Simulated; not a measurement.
# Simulated STM of Au(111)-(√3×√3)R30°-Li, top site

Wanted: filled- and empty-state images of Au(111)-(√3×√3)R30°-Li, top site.

Program: an electronic-structure code. Level of theory: plane-wave DFT, PBEsol, built-in PAW, in the first sound run; inputs show where later runs differ. Results are calculated unless marked as measured.

## 1. Set-up

The cell holds 13 atoms: 12 Au and 1 Li. Its edges and angles: a = 4.997 Å, b = 4.997 Å, c = 26.759 Å, α = 90.0°, β = 90.0°, γ = 60.0°. Vacuum lies along c.

## 2. Relaxation

The structure is relaxed first, because levels and dipoles at a surface follow the positions of the outer atoms.

Input file input.yaml:

```yaml
crystal:
  lattice:
    - [4.9969590753, 0.0, 0.0]
    - [2.4984795376, 4.3274935009, 0.0]
    - [0.0, 0.0, 26.7590495981]
  atoms:
    - { symbol: Au, position: [0.0, 0.0, 0.3176495476] }
    - { symbol: Au, position: [0.33333333, 0.33333333, 0.3176495476] }
    - { symbol: Au, position: [0.66666667, 0.66666667, 0.3176495476] }
    - { symbol: Au, position: [0.0, 0.66666667, 0.4056791725] }
    - { symbol: Au, position: [0.33333333, 0.0, 0.4056791725] }
    - { symbol: Au, position: [0.66666667, 0.33333333, 0.4056791725] }
    - { symbol: Au, position: [0.0, 0.33333333, 0.4937087974] }
    - { symbol: Au, position: [0.33333333, 0.66666667, 0.4937087974] }
    - { symbol: Au, position: [0.66666667, 0.0, 0.4937087974] }
    - { symbol: Au, position: [0.0, 0.0, 0.5817384223] }
    - { symbol: Au, position: [0.33333333, 0.33333333, 0.5817384223] }
    - { symbol: Au, position: [0.66666667, 0.66666667, 0.5817384223] }
    - { symbol: Li, position: [0.0, 0.0, 0.6823504524] }
kpoints:
  mp_grid: { grid: [7, 7, 1] }
hamiltonian:
  xc: pbesol
scf:
  occupations: { method: fermi_dirac, width: 0.1 }
  convergence: { dr2_threshold: 1.0e-08 }
efield:
  axis: 3
  dipole_correction: true
  ramp_position: 0.97
  ramp_width: 0.06
relax:
  f_tol: 0.015
  max_steps: 90
  constraints: [{ sites: [0, 1, 2, 3, 4, 5] }]
output:
  write_potential: true
  write_density: true
  volumetric_format: npy
```

Started as:

```bash
dft run input.yaml --threads 4 --pin off --max-ram 12288MiB --backend cpu --events-out ev --progress --plain --runs-dir out
```

Numbers of over 12 decimals in the logs are rounded to 6 here.

The log of the run:

```text
Engine: dft, x86_64-unknown-linux-gnu
Pseudopotentials: kind: paw
Pseudopotential: Au, paw, valence charge 19, recommended cutoff 420 eV (normal), Au.paw
Pseudopotential: Li, paw, valence charge 3, recommended cutoff 420 eV (normal), Li.paw
Functional definition: PBEsol
  exchange = pbesol_x
  correlation = pbesol_c
Crystal: 13 atoms, lattice volume = 578.646 Å³
Basis set: ecut = 420 eV, 11363 PW (Γ), exchange–correlation on 72×72×360 points (8 copies of the dense FFT grid, shifted against one another)
Bands: 139, of which v1, the nominal top of the filled ones, is band 116 counted from 1 (115 counted from 0)
Symmetry: 6 space group operations
Space group: P31m (ITA 157), of the structure as read, at distance tolerance 8.3e-5 Å
k-points: 8 of 49 (time reversal used)
Non-local potential: Au, projectors of the file, l = 0: 3, l = 1: 2, l = 2: 2, l = 3: 1
Non-local potential: Li, projectors of the file, l = 0: 3, l = 1: 2, l = 2: 1
PAW form: soft (Blöchl's): semilocal exchange-correlation on the pseudo side does not see the compensation charge
PAW frozen core: Au, regenerated for the run's functional, and the local potential with it (the file was generated under x = pbe(κ = 0.804, μ = 0.219515), c = pbe(β = 0.066725))
PAW one-centre angular grid: Au, 590 points (default); XC on 64 Gauss nodes
PAW one-centre angular grid: Li, 110 points (default); XC on 64 Gauss nodes
Initial density: superposition of atomic densities (neutral atoms: chi_scale 0, normalization atom), corrected by the library's trained network
Initial wavefunctions: pseudopotential atomic-orbital guess
Functional: x = pbesol(κ = 0.804, μ = 0.123457), c = pbesol(β = 0.046)
SCF iter   1: F=—  HF=-156286.129498 eV  |F-HF|=—  |Δ(HF+E_count)|=         —  Δρ=6.69e-3  dr2=5.80e0  ethr=1.77e-3  p=0.439 e·Å  D=1.37e-1 V/Å  ΔV_dip=-3.67 eV  dr2_dipole=2.29e0  V_vac-E_F(+/−)=1.35/5.03 eV  ⟨swp⟩=7.2  Hψ=4586  notcnv=0  defer=41
efield: sawtooth ramp at fractional position 0.9700 (set: `efield.ramp_position`, or a place that a band, a saddle search or an elastic batch's reference lends), width 0.0600; the density the first Hamiltonian is built on has a dipole p = 0.439 e·Å; the dipole correction subtracts the counter field D = 1.37e-1 V/Å, which shifts the + side's vacuum level by -3.67 eV against the − side's; the planar-averaged density in the ramp window peaks in size at 3.3e-5 e/Å³
preconditioner: auto → LDOS  [metal: Δε(μ)=0.149 eV  Ē_g=7.610 eV  σ=0.100 eV  W_gap=0.36  n_scr=108 (ndim 8)  ℏωp=17.8 eV  f_vac=0.585  D(μ)=4.67/eV (n_scr^D=10)  β→1.0]
SCF iter   2: F=—  HF=-156285.881423 eV  |F-HF|=—  |Δ(HF+E_count)|=   2.48e-1  Δρ=2.99e-3  dr2=2.26e-1  ethr=1.77e-3  p=0.424 e·Å  D=1.33e-1 V/Å  ΔV_dip=-3.55 eV  dr2_dipole=1.78e-1  V_vac-E_F(+/−)=1.88/5.43 eV  ⟨swp⟩=2.0  Hψ=1365  notcnv=0  defer=84
SCF iter   3: F=—  HF=-156285.868712 eV  |F-HF|=—  |Δ(HF+E_count)|=   1.27e-2  Δρ=2.58e-3  dr2=1.00e-1  ethr=9.78e-5  p=0.368 e·Å  D=1.15e-1 V/Å  ΔV_dip=-3.08 eV  dr2_dipole=9.73e-3  V_vac-E_F(+/−)=2.13/5.21 eV  ⟨swp⟩=2.0  Hψ=1624  notcnv=0  defer=86
SCF iter   4: F=—  HF=-156285.856685 eV  |F-HF|=—  |Δ(HF+E_count)|=   1.20e-2  Δρ=6.48e-4  dr2=7.72e-3  ethr=4.35e-5  p=0.376 e·Å  D=1.18e-1 V/Å  ΔV_dip=-3.14 eV  dr2_dipole=5.57e-3  V_vac-E_F(+/−)=2.18/5.33 eV  ⟨swp⟩=2.1  Hψ=1618  notcnv=0  defer=86
SCF iter   5: F=—  HF=-156285.855569 eV  |F-HF|=—  |Δ(HF+E_count)|=   1.12e-3  Δρ=1.80e-4  dr2=8.77e-4  ethr=3.34e-6  p=0.363 e·Å  D=1.14e-1 V/Å  ΔV_dip=-3.04 eV  dr2_dipole=1.93e-4  V_vac-E_F(+/−)=2.26/5.30 eV  ⟨swp⟩=2.4  Hψ=1689  notcnv=0  defer=79
SCF iter   6: F=—  HF=-156285.855717 eV  |F-HF|=—  |Δ(HF+E_count)|=   1.47e-4  Δρ=1.52e-4  dr2=3.79e-4  ethr=3.80e-7  p=0.354 e·Å  D=1.11e-1 V/Å  ΔV_dip=-2.96 eV  dr2_dipole=7.40e-5  V_vac-E_F(+/−)=2.34/5.30 eV  ⟨swp⟩=2.2  Hψ=1567  notcnv=0  defer=79
SCF iter   7: F=—  HF=-156285.855705 eV  |F-HF|=—  |Δ(HF+E_count)|=   1.22e-5  Δρ=9.90e-5  dr2=1.43e-4  ethr=1.64e-7  p=0.352 e·Å  D=1.10e-1 V/Å  ΔV_dip=-2.94 eV  dr2_dipole=3.24e-5  V_vac-E_F(+/−)=2.36/5.30 eV  ⟨swp⟩=2.2  Hψ=1628  notcnv=0  defer=79
SCF iter   8: F=—  HF=-156285.855706 eV  |F-HF|=—  |Δ(HF+E_count)|=   8.77e-7  Δρ=4.61e-5  dr2=1.48e-5  ethr=6.17e-8  p=0.351 e·Å  D=1.10e-1 V/Å  ΔV_dip=-2.93 eV  dr2_dipole=1.59e-9  V_vac-E_F(+/−)=2.37/5.30 eV  ⟨swp⟩=2.0  Hψ=1542  notcnv=0  defer=79
SCF iter   9: F=—  HF=-156285.855362 eV  |F-HF|=—  |Δ(HF+E_count)|=   3.44e-4  Δρ=1.91e-5  dr2=3.33e-6  ethr=6.42e-9  p=0.350 e·Å  D=1.09e-1 V/Å  ΔV_dip=-2.93 eV  dr2_dipole=2.37e-9  V_vac-E_F(+/−)=2.37/5.30 eV  ⟨swp⟩=2.2  Hψ=1971  notcnv=0  defer=79
SCF iter  10: F=—  HF=-156285.855362 eV  |F-HF|=—  |Δ(HF+E_count)|=   5.06e-8  Δρ=6.47e-6  dr2=5.07e-7  ethr=1.44e-9  p=0.350 e·Å  D=1.09e-1 V/Å  ΔV_dip=-2.93 eV  dr2_dipole=1.93e-8  V_vac-E_F(+/−)=2.37/5.30 eV  ⟨swp⟩=2.2  Hψ=1568  notcnv=0  defer=79
SCF iter  11: F=—  HF=-156285.855362 eV  |F-HF|=—  |Δ(HF+E_count)|=   1.21e-7  Δρ=1.29e-6  dr2=2.76e-8  ethr=2.20e-10  p=0.350 e·Å  D=1.09e-1 V/Å  ΔV_dip=-2.93 eV  dr2_dipole=5.47e-12  V_vac-E_F(+/−)=2.37/5.30 eV  ⟨swp⟩=2.8  Hψ=1741  notcnv=0  defer=79
SCF iter  12: F=—  HF=-156285.855362 eV  |F-HF|=—  |Δ(HF+E_count)|=   2.32e-8  Δρ=6.74e-7  dr2=1.03e-8  ethr=4.33e-12  p=0.350 e·Å  D=1.09e-1 V/Å  ΔV_dip=-2.93 eV  dr2_dipole=1.67e-10  V_vac-E_F(+/−)=2.37/5.30 eV  ⟨swp⟩=10.2  Hψ=7572  notcnv=0
SCF iter  13: F=-156285.855362 eV  HF=-156285.855362 eV  |F-HF|=4.07e-10  |Δ(HF+E_count)|=   4.37e-9  Δρ=4.19e-7  dr2=2.61e-9  ethr=4.33e-12  p=0.350 e·Å  D=1.09e-1 V/Å  ΔV_dip=-2.93 eV  dr2_dipole=4.89e-13  V_vac-E_F(+/−)=2.37/5.30 eV  ⟨swp⟩=9.2  Hψ=7011  notcnv=0
SCF 1 converged in 13 iterations: F = -156285.855362 eV  dr2 = 2.61e-9
  greatest PAW one-centre occupation: 1.001 electrons in one spin orbital (limit 2), on the Au atom at site 9 (counted from 0), in its partial waves of l = 0
relax step   1: F+E_penalty+E_count = -156285.85536177 eV  Δ(F+E_penalty+E_count) = +0.000e0 eV  max|allowed force component| = 8.666e-1 eV/Å  Δτ_max = 0.0000 Å  (13 SCF iters, accepted)
Initial density: handed on by an earlier stage of this run
Initial wavefunctions: those handed on with the density
iter 1 solved again at ethr=2.98e-5 eV; its pass at ethr=3.10e-3 eV (dr2=6.89e-2 eV) is discarded
SCF iter   1: F=—  HF=-156286.073719 eV  |F-HF|=—  |Δ(HF+E_count)|=         —  Δρ=2.72e-3  dr2=7.55e-2  ethr=2.98e-5  p=0.350 e·Å  D=1.09e-1 V/Å  ΔV_dip=-2.93 eV  dr2_dipole=3.68e-4  V_vac-E_F(+/−)=2.38/5.31 eV  ⟨swp⟩=2.0  Hψ=4143  notcnv=0  defer=83
[...]
greatest PAW one-centre occupation: 1.001 electrons in one spin orbital (limit 2), on the Au atom at site 11 (counted from 0), in its partial waves of l = 0
relax step   3: F+E_penalty+E_count = -156286.15766313 eV  Δ(F+E_penalty+E_count) = -9.870e-2 eV  max|allowed force component| = 2.954e-1 eV/Å  Δτ_max = 0.1961 Å  (10 SCF iters, accepted)
[...]
relax step   4: F+E_penalty+E_count = -156286.20249924 eV  Δ(F+E_penalty+E_count) = -4.484e-2 eV  max|allowed force component| = 1.134e-1 eV/Å  Δτ_max = 0.1951 Å  (10 SCF iters, accepted)
[...]
relax step   5: F+E_penalty+E_count = -156286.20720154 eV  Δ(F+E_penalty+E_count) = -4.702e-3 eV  max|allowed force component| = 2.074e-2 eV/Å  Δτ_max = 0.0459 Å  (10 SCF iters, accepted)
SCF iter   1: F=—  HF=-156286.207736 eV  |F-HF|=—  |Δ(HF+E_count)|=         —  Δρ=1.31e-4  dr2=1.86e-4  ethr=4.55e-7  p=0.405 e·Å  D=1.27e-1 V/Å  ΔV_dip=-3.39 eV  dr2_dipole=4.92e-5  V_vac-E_F(+/−)=1.90/5.28 eV  ⟨swp⟩=3.0  Hψ=2147  notcnv=0  defer=85
efield: sawtooth ramp at fractional position 0.9700 (set: `efield.ramp_position`, or a place that a band, a saddle search or an elastic batch's reference lends), width 0.0600; the density the first Hamiltonian is built on has a dipole p = 0.405 e·Å; the dipole correction subtracts the counter field D = 1.27e-1 V/Å, which shifts the + side's vacuum level by -3.39 eV against the − side's; the planar-averaged density in the ramp window peaks in size at 9.6e-6 e/Å³
preconditioner: auto → LDOS  [metal: Δε(μ)=0.054 eV  Ē_g=8.114 eV  σ=0.100 eV  W_gap=0.13  n_scr=108 (ndim 8)  ℏωp=17.8 eV  f_vac=0.583  D(μ)=5.00/eV (n_scr^D=10)  β→1.0]
SCF iter   2: F=—  HF=-156286.207744 eV  |F-HF|=—  |Δ(HF+E_count)|=   7.70e-6  Δρ=8.93e-5  dr2=1.48e-4  ethr=8.06e-8  p=0.405 e·Å  D=1.26e-1 V/Å  ΔV_dip=-3.38 eV  dr2_dipole=9.97e-6  V_vac-E_F(+/−)=1.90/5.28 eV  ⟨swp⟩=2.0  Hψ=1946  notcnv=0  defer=83
SCF iter   3: F=—  HF=-156286.207701 eV  |F-HF|=—  |Δ(HF+E_count)|=   4.25e-5  Δρ=2.65e-5  dr2=1.29e-5  ethr=6.41e-8  p=0.404 e·Å  D=1.26e-1 V/Å  ΔV_dip=-3.38 eV  dr2_dipole=1.62e-6  V_vac-E_F(+/−)=1.90/5.28 eV  ⟨swp⟩=2.1  Hψ=1646  notcnv=0  defer=83
SCF iter   4: F=—  HF=-156286.207380 eV  |F-HF|=—  |Δ(HF+E_count)|=   3.21e-4  Δρ=7.15e-6  dr2=1.05e-6  ethr=5.56e-9  p=0.405 e·Å  D=1.26e-1 V/Å  ΔV_dip=-3.38 eV  dr2_dipole=1.02e-7  V_vac-E_F(+/−)=1.90/5.28 eV  ⟨swp⟩=3.5  Hψ=2021  notcnv=0  defer=83
SCF iter   5: F=—  HF=-156286.207380 eV  |F-HF|=—  |Δ(HF+E_count)|=   2.83e-8  Δρ=2.11e-6  dr2=1.16e-7  ethr=4.55e-10  p=0.405 e·Å  D=1.27e-1 V/Å  ΔV_dip=-3.39 eV  dr2_dipole=2.20e-9  V_vac-E_F(+/−)=1.90/5.28 eV  ⟨swp⟩=2.1  Hψ=1571  notcnv=0  defer=83
SCF iter   6: F=—  HF=-156286.207380 eV  |F-HF|=—  |Δ(HF+E_count)|=   4.84e-8  Δρ=1.16e-6  dr2=2.98e-8  ethr=5.01e-11  p=0.405 e·Å  D=1.27e-1 V/Å  ΔV_dip=-3.39 eV  dr2_dipole=7.19e-9  V_vac-E_F(+/−)=1.90/5.28 eV  ⟨swp⟩=2.6  Hψ=1602  notcnv=0  defer=83
SCF iter   7: F=-156286.207380 eV  HF=-156286.207380 eV  |F-HF|=2.91e-9  |Δ(HF+E_count)|=   4.02e-9  Δρ=4.73e-7  dr2=6.93e-9  ethr=4.33e-12  p=0.405 e·Å  D=1.27e-1 V/Å  ΔV_dip=-3.39 eV  dr2_dipole=2.97e-9  V_vac-E_F(+/−)=1.90/5.28 eV  ⟨swp⟩=10.0  Hψ=7328  notcnv=0
SCF 6 converged in 7 iterations: F = -156286.207380 eV  dr2 = 6.93e-9
relax step   6: F+E_penalty+E_count = -156286.20738040 eV  Δ(F+E_penalty+E_count) = -1.789e-4 eV  max|allowed force component| = 2.268e-3 eV/Å  Δτ_max = 0.0045 Å  (7 SCF iters, accepted)
NSCF: frozen V_eff on 8 k-points
the band table was solved once a step of the walk had ended and its energy, with any forces and stress, was formed, with the checks that follow a solve (5564 applications of the Hamiltonian). They found nothing against the state; the energy, forces and stress were not computed again (output.eigenvalues in the input reference)
WARN: The output density's exchange-correlation potential varies sharply where the density is thin. Do not read a vacuum level from v_tot or v_xc, or from such a field of the output density. On a cell that repeats whose density bears no net charge and no dipole along the vacuum's axis use v_es (v_loc + v_h of the components); under efield.dipole_correction with no amplitude use v_es + v_field, which holds any externa [...]
SCF converged after 7 iterations
Free energy (F): -156286.207380 eV
Harris-Foulkes:  -156286.207380 eV  (|F-HF|=2.91e-9)
Internal energy: -156286.053223 eV  (E = F + TS)
E sigma→0 (E₀):  -156286.130302 eV
Entropy (-TS):   -0.154157 eV (-11.858 meV/atom)
Fermi energy:    5.095381 eV
Dipole field:    D = 0.126577 V/Å  (p = 0.404768 e·Å, saw-weighted, corrected)
Work function:   Φ+ = 1.8963 eV   Φ− = 5.2834 eV
Levels:          The Fermi level and band energies are counted from a zero that moves with the ramp; work functions are not
--- Per-component energies (eV) ---
  E_band       = -6055.244335
  E_kinetic    = 7270.508353
  E_local      = -434510.445453  (includes V_loc(G=0)·N_el)
  E_nonlocal   = 898.224625
  E_hartree    = 213963.512813
  E_xc         = -2722.921509
  E_vxc        = -3299.962953  (∫ρ·V_xc dr)
  E_paw        = -114808.922853  (= ΣΔE_a)
  E_vpaw       = -4377.123817  (= ΣTr[D̂ρ^β])
  E_aug_tail   = 0.016987  (compensation charges beyond the density's cutoff)
  E_efield     = 0.025617  (sawtooth field / dipole correction)
  E_vefield    = 36.576777  (∫n·V_field dr)
  E_ewald      = 173620.234448
  E_core_change = 3.713749  (= ΣΔE_core)
  E_smearing   = -0.154157  (= −TS)
  E_closure    = 0.000000  (closes the sum)
  Σ components = -156286.207380   (vs F -156286.207380, Δ=0.00e0)
--- Forces (eV/Å), atoms counted from 1 ---
  atom   1  Au     0.00000000     0.00000000    -0.04688945
  atom   2  Au     0.00000000    -0.00000000    -0.07119163
  atom   3  Au     0.00000000    -0.00000000    -0.07119163
  atom   4  Au     0.01217026     0.02107950     0.06238070
  atom   5  Au    -0.02434051    -0.00000000     0.06238070
  atom   6  Au     0.01217026    -0.02107950     0.06238070
  atom   7  Au    -0.00113378    -0.00196377     0.00053407
  atom   8  Au    -0.00113378     0.00196377     0.00053407
  atom   9  Au     0.00226756     0.00000000     0.00053407
  atom  10  Au    -0.00000000    -0.00000000    -0.00099299
  atom  11  Au    -0.00000000    -0.00000000     0.00087100
  atom  12  Au    -0.00000000     0.00000000     0.00087100
  atom  13  Li    -0.00000000    -0.00000000    -0.00029212
  max |Σ_I F_I| component: 7.15e-5 eV/Å
--- Band table (eV; the first three rows and the last of 8) ---
  k-point 0: bands = [... 112 lower, 3.2355, 4.6995, 5.9205, 7.2680, 7.8670, 7.8670, 7.8767, 7.9606, ... 19 higher]
  k-point 1: bands = [... 112 lower, 3.7401, 5.2001, 6.1364, 6.2746, 7.0095, 7.2375, 7.2850, 7.4304, ... 19 higher]
  k-point 2: bands = [... 112 lower, 4.5056, 4.6558, 5.0901, 5.9552, 6.1525, 6.2667, 6.6192, 6.9268, ... 19 higher]
  k-point 7: bands = [... 112 lower, 3.2538, 3.3755, 3.4060, 3.7347, 4.5464, 4.5684, 5.7413, 6.6631, ... 19 higher]
--- Relaxed structure (6 steps of the walk, 6 accepted, 0 SCFs on fresh bases) ---
  F+E_penalty+E_count = -156286.20738040 eV   max|allowed force component| = 2.268e-3 eV/Å
  atoms:
    - { symbol: Au, position: [0.0, 0.0, 0.317650] }
    - { symbol: Au, position: [0.333333, 0.333333, 0.317650] }
    - { symbol: Au, position: [0.666667, 0.666667, 0.317650] }
    - { symbol: Au, position: [0.0, 0.66666667, 0.405679] }
    - { symbol: Au, position: [0.33333333, 0.0, 0.405679] }
    - { symbol: Au, position: [0.666667, 0.33333333, 0.405679] }
    - { symbol: Au, position: [0.0, 0.343910, 0.493543] }
    - { symbol: Au, position: [0.343910, 0.656090, 0.493543] }
    - { symbol: Au, position: [0.656090, 2.963686029670636e-19, 0.493543] }
    - { symbol: Au, position: [-1.6450031889439059e-18, 8.225015944801867e-19, 0.574550] }
    - { symbol: Au, position: [0.333333, 0.333333, 0.590893] }
    - { symbol: Au, position: [0.666667, 0.666667, 0.590893] }
    - { symbol: Li, position: [-4.798110405763833e-18, 2.399055202905923e-18, 0.661383] }
```

Wall time 89 s (4 threads of Intel Xeon Platinum 8488C (Sapphire Rapids), shared host); peak memory 1.9 GiB.

Step by step:

| step | energy less that of the first step (eV) | largest force component (eV/Å) |
| --- | --- | --- |
| 1 | 0.0000 | 0.8666 |
| 2 | -0.2036 | 0.6241 |
| 3 | -0.3023 | 0.2954 |
| 4 | -0.3471 | 0.1134 |
| 5 | -0.3518 | 0.0207 |
| 6 | -0.3520 | 0.0023 |

Forces are held to the 6 operations that the run works with; a distortion that breaks them can't arise in this run.

The atoms that moved most (Å):

| atom | dx | dy | dz | length |
| --- | --- | --- | --- | --- |
| Li13 | 0.000 | 0.000 | -0.561 | 0.561 |
| Au12 | 0.000 | 0.000 | 0.245 | 0.245 |
| Au11 | 0.000 | 0.000 | 0.245 | 0.245 |
| Au10 | 0.000 | 0.000 | -0.192 | 0.192 |
| Au8 | 0.026 | -0.046 | -0.004 | 0.053 |
| Au9 | -0.053 | 0.000 | -0.004 | 0.053 |
| Au7 | 0.026 | 0.046 | -0.004 | 0.053 |

This step gave:

```yaml
energy_at_zero_smearing: -156286.1303 eV
work_function_upper_face: 1.896 eV
work_function_lower_face: 5.283 eV
dipole_along_the_normal: 0.4048 e·Å
step_between_the_vacuum_levels: -3.387 eV
```

The relaxation took 6 steps and lowered the energy by 0.35 eV; the largest force on the free atoms ends at 0.0023 eV/Å.

The work function of the upper face is 1.90 eV.

(Part 1 of 3 ends here.)

[Logs are printed without paths, hosts, clocks, repeated set-up lines and the standing remarks that a program may print on its own settings, such as how far it seeks lower states.]

[Hosts, paths, dates, database ids (printed as entryN), source tags and the programs' standing remarks are cut or masked in the printed files.]
